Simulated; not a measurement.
**Meshes and cutoff for the phonons of CoO (R-3m)**

Aim: how dense must the meshes and how high the cutoff be for the phonons of CoO (R-3m)?

Main program and level: unnamed code; DFT PBE+U, scalar-relativistic, plane waves, PAW.

### Step 1. The structure

It takes space group R-3m (No. 166, trigonal). The conventional cell has a = 3.056 Å, b = 3.056 Å, c = 7.409 Å, α = 90.00°, β = 90.00°, γ = 120.00°. Co has 6 O at 2.15 Å nearest. Nearest to O lie 6 Co at 2.15 Å. Farther neighbours and most contacts between anions are not listed.

### Step 2. Tight relaxation

Phonons need a cell at rest on their own settings, so the relaxation is repeated with tight tolerances on forces and stress, using the mesh and the filling of the phonon run that follows.

Input file input.yaml:

```yaml
crystal:
  lattice:
    - [2.1610139032, 0.0, -2.1610139032]
    - [2.1610139032, -2.1610139032, 0.0]
    - [-2.1312895093, -2.1312895093, -4.2923034124]
  atoms:
    - { symbol: Co, position: [0.0, 0.5, 0.5], spin: -2.8 }
    - { symbol: Co, position: [0.0, 0.0, 0.0], spin: 2.8 }
    - { symbol: O, position: [0.5, 0.25, 0.75] }
    - { symbol: O, position: [0.5, 0.75, 0.25] }
kpoints:
  mp_grid: { grid: [12, 12, 12] }
hamiltonian:
  xc: pbe
  hubbard: { sites: [{ species: Co, l: d, u_eff: 3.32 }] }
scf:
  occupations: { method: gaussian, width: 0.02 }
output:
  forces: true
  stress: true
  eigenvalues: true
  populations: true
magnetization:
  spin_polarized: true
relax:
  adjacent_minimum: "off"
  f_tol: 0.001
  max_steps: 60
  cell: { stress_tol: 0.01 }
```

Run with:

```bash
$ dft run input.yaml --threads 4 --pin off --max-ram 7168MiB --backend cpu --events-out ev --progress --plain --runs-dir out
```

Numbers of over 12 decimals in the logs are rounded to 6 here.

The log of the run:

```text
Co: projections on atomic orbitals take those of the free atom [Ne] 3s2 3p6 3d7 4s2, of charge +0.00 (hamiltonian.pseudopotentials.projection_atoms); the dataset's partial waves leave at most 1.4e-6 of an orbital's norm unspanned inside its sphere
[...]
- { symbol: Co, position: [-5.551115123125783e-17, 0.0, 0.0] }
    - { symbol: O, position: [0.500000, 0.250000, 0.75] }
    - { symbol: O, position: [0.500000, 0.75, 0.25] }
--- Löwdin populations: 4 sites ---
  site symbol       q [e]    m [muB]
     0     Co     15.8246    -2.6344
     1     Co     15.8246     2.6344
     2      O      7.0508    -0.0000
     3      O      7.0508    -0.0000
  spilling = 0.005418 (of n_electrons = 46.000000)
[key lines of the parts left out:]
SCF converged after 7 iterations
Magnetization: 0.0000 μB (23.0000 up, 23.0000 down)
Free energy (F): -11383.006058 eV
Fermi energy:    13.238937 eV
P = ⅓ Tr σ = 0.0058 GPa (0.058 kbar)
```

The job ended after 25 s (4 threads of Arm Neoverse V1, shared host; peak memory 0.84 GiB; 97 s of CPU time).

Little changed from the start: no atom moved by 0.005 Å and no cell edge by 0.1 %.

Numbers from this step:

```yaml
absolute_magnetization: 5.499 μB
site_moments: -2.546, 2.546, 5.19e-17, -2.44e-17 μB
pressure: 0.005811 GPa
gap_on_the_k_mesh: 2.169 eV
volume_per_atom: 9.988 Å³
gap_by_spin: 2.169, 2.169 eV
direct_gap_on_mesh: 2.588 eV
```

The forces vanish by symmetry and the pressure is 0.006 GPa, within the tolerances set. The cell now holds 9.99 Å³/atom.

### Step 3. Zone-centre response

The zone centre is the only wavevector solved here; it holds the modes that light can see, as far as symmetry allows. The response to a homogeneous field gives the Born charges and the dielectric tensor.

input.yaml, the sections that differ from step 2:

```yaml
crystal:
  lattice:
    - [2.1611123541, 0.0, -2.1611123542]
    - [2.1611123542, -2.1611123542, 0.0]
    - [-2.1311186936, -2.1311186936, -4.2922310477]
  atoms:
    - { symbol: Co, position: [0.0, 0.5, 0.5], spin: -2.8 }
    - { symbol: Co, position: [0.0, 0.0, 0.0], spin: 2.8 }
    - { symbol: O, position: [0.5, 0.25, 0.75] }
    - { symbol: O, position: [0.5, 0.75, 0.25] }
scf:
  occupations: { method: gaussian, width: 0.02 }
  convergence: { dr2_threshold: 1.0e-10 }
output:
  eigenvalues: true
  populations: true
phonons:
  method: dfpt
  dielectric: true
  rigid_motions: translations
# kpoints, hamiltonian, magnetization: as in step 2
# relax: removed
```

The log of the run:

```text
[...]
Crystal: 4 atoms, lattice volume = 39.953 Å³
Basis set: ecut = 420 eV, 791 PW (Γ), exchange–correlation on 72×72×72 points (8 copies of the dense FFT grid, shifted against one another)
Bands: 31, of which v1, the nominal top of the filled ones, is band 23 counted from 1 (22 counted from 0)
Symmetry: 12 space group operations
[...]
k-points: 189 of 1728
[...]
Starting moments: Σ|m| = 5.6 μB on 2 of 4 sites
[...]
SCF 1 converged in 20 iterations: F = -11381.170459 eV  dr2 = 6.08e-11
[...]
SCF 2 converged in 10 iterations: F = -11383.006058 eV  dr2 = 3.84e-12
Symmetry: 4 space group operations
k-points: 476 of 1728
[...]
k-points: 476 of 1728 (irreducible under 2 space group operations, time reversal used)
Stability of the state it starts from, as read at its close in the collinear treatment: not read negative (a value of 1 − χ₀K of 0.43, by a stability probe under the symmetry group of the SCF that read it); nothing settles its magnetic order
[...]
SCF iter   3: F=-11383.006058 eV  HF=-11383.006058 eV  |F-HF|=5.46e-12  |Δ(HF+E_count)|=  5.46e-12  Δρ=8.37e-8 (↑8.37e-8 ↓8.37e-8)  dr2=5.57e-12  dr2_m=5.34e-13  M=0.000 μB ∫|m|=5.503 μB  ethr=1.00e-12  ⟨swp⟩=3.1  Hψ=51667  notcnv=0
SCF 3 converged in 3 iterations: F = -11383.006058 eV  dr2 = 5.57e-12
NSCF: frozen V_eff on 5 k-points
DFPT response loops at Γ: preconditioner auto → Resta (q_TF=auto, 2.793 Å⁻¹)  ε∞=5.3 (no band partly filled); β = 1.00, the filter's whole step (`scf.mixing.beta` (0.30) is not read by the response loops at its default; to damp them type it under 1.00, their step now; it binds the ground state too); Broyden in place of MSR1
SCF converged after 3 iterations
Magnetization: 0.0000 μB (23.0000 up, 23.0000 down)
Absolute magnetization: 5.4992 μB (∫|ρ↑−ρ↓|, with the PAW one-centre terms)
[...]
Per-site moments (μB) at R_I (Å): [(-2.545618, 0.888377), (2.545618, 0.888377), (1.0330302228097613e-16, 0.888377), (-7.578098315940793e-17, 0.888377)]
Free energy (F): -11383.006058 eV
[...]
Internal energy: -11383.006058 eV  (E = F + TS)
E sigma→0 (E₀):  -11383.006058 eV
Fermi energy:    13.238936 eV
[...]
--- Band table (eV; the first three rows and the last of 952) ---
  k-point 0 ↑: bands = [... 19 lower, 10.6996, 10.7395, 11.1100, 11.1100, 14.3233, 14.8065, 16.0068, 16.0068, ... 4 higher]
  k-point 1 ↑: bands = [... 19 lower, 10.7876, 10.7876, 11.2184, 11.2184, 14.4683, 14.7937, 15.9932, 15.9932, ... 4 higher]
  k-point 2 ↑: bands = [... 19 lower, 10.7946, 10.7946, 11.4341, 11.4341, 14.7178, 14.8867, 15.9559, 15.9559, ... 4 higher]
  k-point 475 ↓: bands = [... 19 lower, 10.6186, 11.2224, 11.3901, 12.1539, 15.0147, 16.0468, 16.1636, 18.3748, ... 4 higher]
Occupation matrices written to <dir>
--- Phonons (Γ-DFPT): 3 representative perturbations + reference, on 476 of 1728 k-points (Σ response iterations 41) ---
  k mesh reduced under 2 symmetry operations, with k and −k counted as one. Each operation leaves every solved perturbation unchanged. A smaller set is not considered because the run has a Hubbard term
  ASR residual: 1.231e-4 → 0.000e0 eV/Å²; symmetrization residual: 1.142e-6 eV/Å²
  ASR residual per site (eV/Å²): 5.53e-5 5.53e-5 1.23e-4 1.23e-4
  Γ frequencies (cm⁻¹): 0.00 0.00 0.00 177.68 177.68 248.50 248.50 270.23 284.98 332.71 332.71 490.80
  ε∞ (high-frequency dielectric tensor):
        6.202542    -0.021357    -0.021357
       -0.021357     6.202542    -0.021357
       -0.021357    -0.021357     6.202542
  ε⁰ (static dielectric tensor: ions relaxed, cell fixed):
       17.376599     2.167885     2.167885
        2.167885    17.376599     2.167885
        2.167885     2.167885    17.376599
  ε⁰ − ε∞ (ionic part):
       11.174057     2.189242     2.189242
        2.189242    11.174057     2.189242
        2.189242     2.189242    11.174057
  softest optical mode at Γ: 177.68 cm⁻¹; the repairs (sum rule, projections) moved no ω² at Γ by more than (1.54 cm⁻¹)²
  Born effective charges Z* (e; rows j = field, columns β = displacement):
    site 0:
         2.30558    0.05156    0.05156
         0.05156    2.30558    0.05156
         0.05156    0.05156    2.30558
    site 1:
         2.30558    0.05156    0.05156
         0.05156    2.30558    0.05156
         0.05156    0.05156    2.30558
    site 2:
        -2.30558   -0.05156   -0.05156
        -0.05156   -2.30558   -0.05156
        -0.05156   -0.05156   -2.30558
    site 3:
        -2.30558   -0.05156   -0.05156
        -0.05156   -2.30558   -0.05156
        -0.05156   -0.05156   -2.30558
  Z* charge neutrality: 6.748e-6 e pre-enforcement
  k-mesh period / interband length: 36.7 Å / 1.78 Å = 20.56 at k = (0.0000, 0.0000, 0.0000) (spin ↑), direct gap 3.213 eV — 14 or more, which is no proof of convergence
  optical modes at Γ without the LO–TO term, one row a degenerate level:
      ω (cm⁻¹)  modes    IR ((D/Å)²/amu)
        177.68      2             0.0000
        248.50      2             0.0000
        270.23      1            21.2751
        284.98      1             0.0000
        332.71      2            37.2608
        490.80      1             0.0000
  optical modes at Γ + LO–TO along q̂ = [1.0000, 0.0000, 0.0000]:
      ω (cm⁻¹)  modes    IR ((D/Å)²/amu)
        177.68      2             0.0000
        248.50      2             0.0000
        284.98      1             0.0000
        291.37      1            20.5601
        332.71      1            18.6304
        490.80      1             0.0000
        516.49      1            19.3454
  optical modes at Γ + LO–TO along q̂ = [0.0000, 1.0000, 0.0000]:
      ω (cm⁻¹)  modes    IR ((D/Å)²/amu)
        177.68      2             0.0000
        248.50      2             0.0000
        284.98      1             0.0000
        291.37      1            20.5601
        332.71      1            18.6304
        490.80      1             0.0000
        516.49      1            19.3454
  optical modes at Γ + LO–TO along q̂ = [0.0000, 0.0000, 1.0000]:
      ω (cm⁻¹)  modes    IR ((D/Å)²/amu)
        177.68      2             0.0000
        248.50      2             0.0000
        284.98      1             0.0000
        291.37      1            20.5601
        332.71      1            18.6304
        490.80      1             0.0000
        516.49      1            19.3454
--- Löwdin populations: 4 sites ---
  site symbol       q [e]    m [muB]
     0     Co     15.8246    -2.6344
     1     Co     15.8246     2.6344
     2      O      7.0508     0.0000
     3      O      7.0508     0.0000
  spilling = 0.005418 (of n_electrons = 46.000000)
```

The job ended after 10 min (4 threads; peak memory 3.8 GiB; 38 min of CPU time).

This step gave:

```
site moments                                            : -2.546, 2.546, 1.03e-16, -7.58e-17 μB
sum-rule residual before enforcement                    : 1.23e-4 eV/Å²
miss of the charge sum rule                             : 6.75e-6 e
highest optical mode at the zone centre (no LO-TO term) : 490.8 cm⁻¹
lowest optical zone-centre mode                         : 177.7 cm⁻¹
mean high-frequency dielectric constant                 : 6.202
largest Born charge (third of the trace)                : 2.306 e
mean static dielectric constant                         : 17.38
top of the zone-centre spectrum with the field          : 516.5 cm⁻¹
```

Without the LO-TO term. Patterns of degenerate modes are one choice out of their space. The modes at Γ (shares of kinetic energy by element, %):

```tsv
mode	frequency (cm⁻¹)	Co %	O %
1	0.0	79	21
2	0.0	79	21
3	0.0	79	21
4	177.7	100	0
5	177.7	100	0
6	248.5	0	100
7	248.5	0	100
8	270.2	21	79
9	285.0	100	0
10	332.7	21	79
11	332.7	21	79
12	490.8	0	100
```

Displacements in mode 5 (177.7 cm⁻¹), the largest set to 1:
```
Co1  0.23 -1.00  0.77
Co2 -0.23  1.00 -0.77
O3   0.00  0.00  0.00
O4   0.00  0.00  0.00
```

Displacements in mode 11 (332.7 cm⁻¹), the largest set to 1:
```
Co1  0.01 -0.27  0.26
Co2  0.01 -0.27  0.26
O3  -0.03  1.00 -0.97
O4  -0.03  1.00 -0.97
```

Before it was imposed, the acoustic sum rule was missed by 1.2e-4 eV/Å² and the charge sum rule by 6.7e-6 e. Small misses are needed for a sound result but don't prove that mesh and cutoff are converged. The lowest optical mode is real, 178 cm⁻¹.

(Continued in part 2 of 2.)

[Logs are printed without paths, hosts, clocks, repeated set-up lines and the standing remarks that a program may print on its own settings, such as how far it seeks lower states.]

[Hosts, paths, dates, database ids (printed as entryN), source tags and the programs' standing remarks are cut or masked in the printed files.]
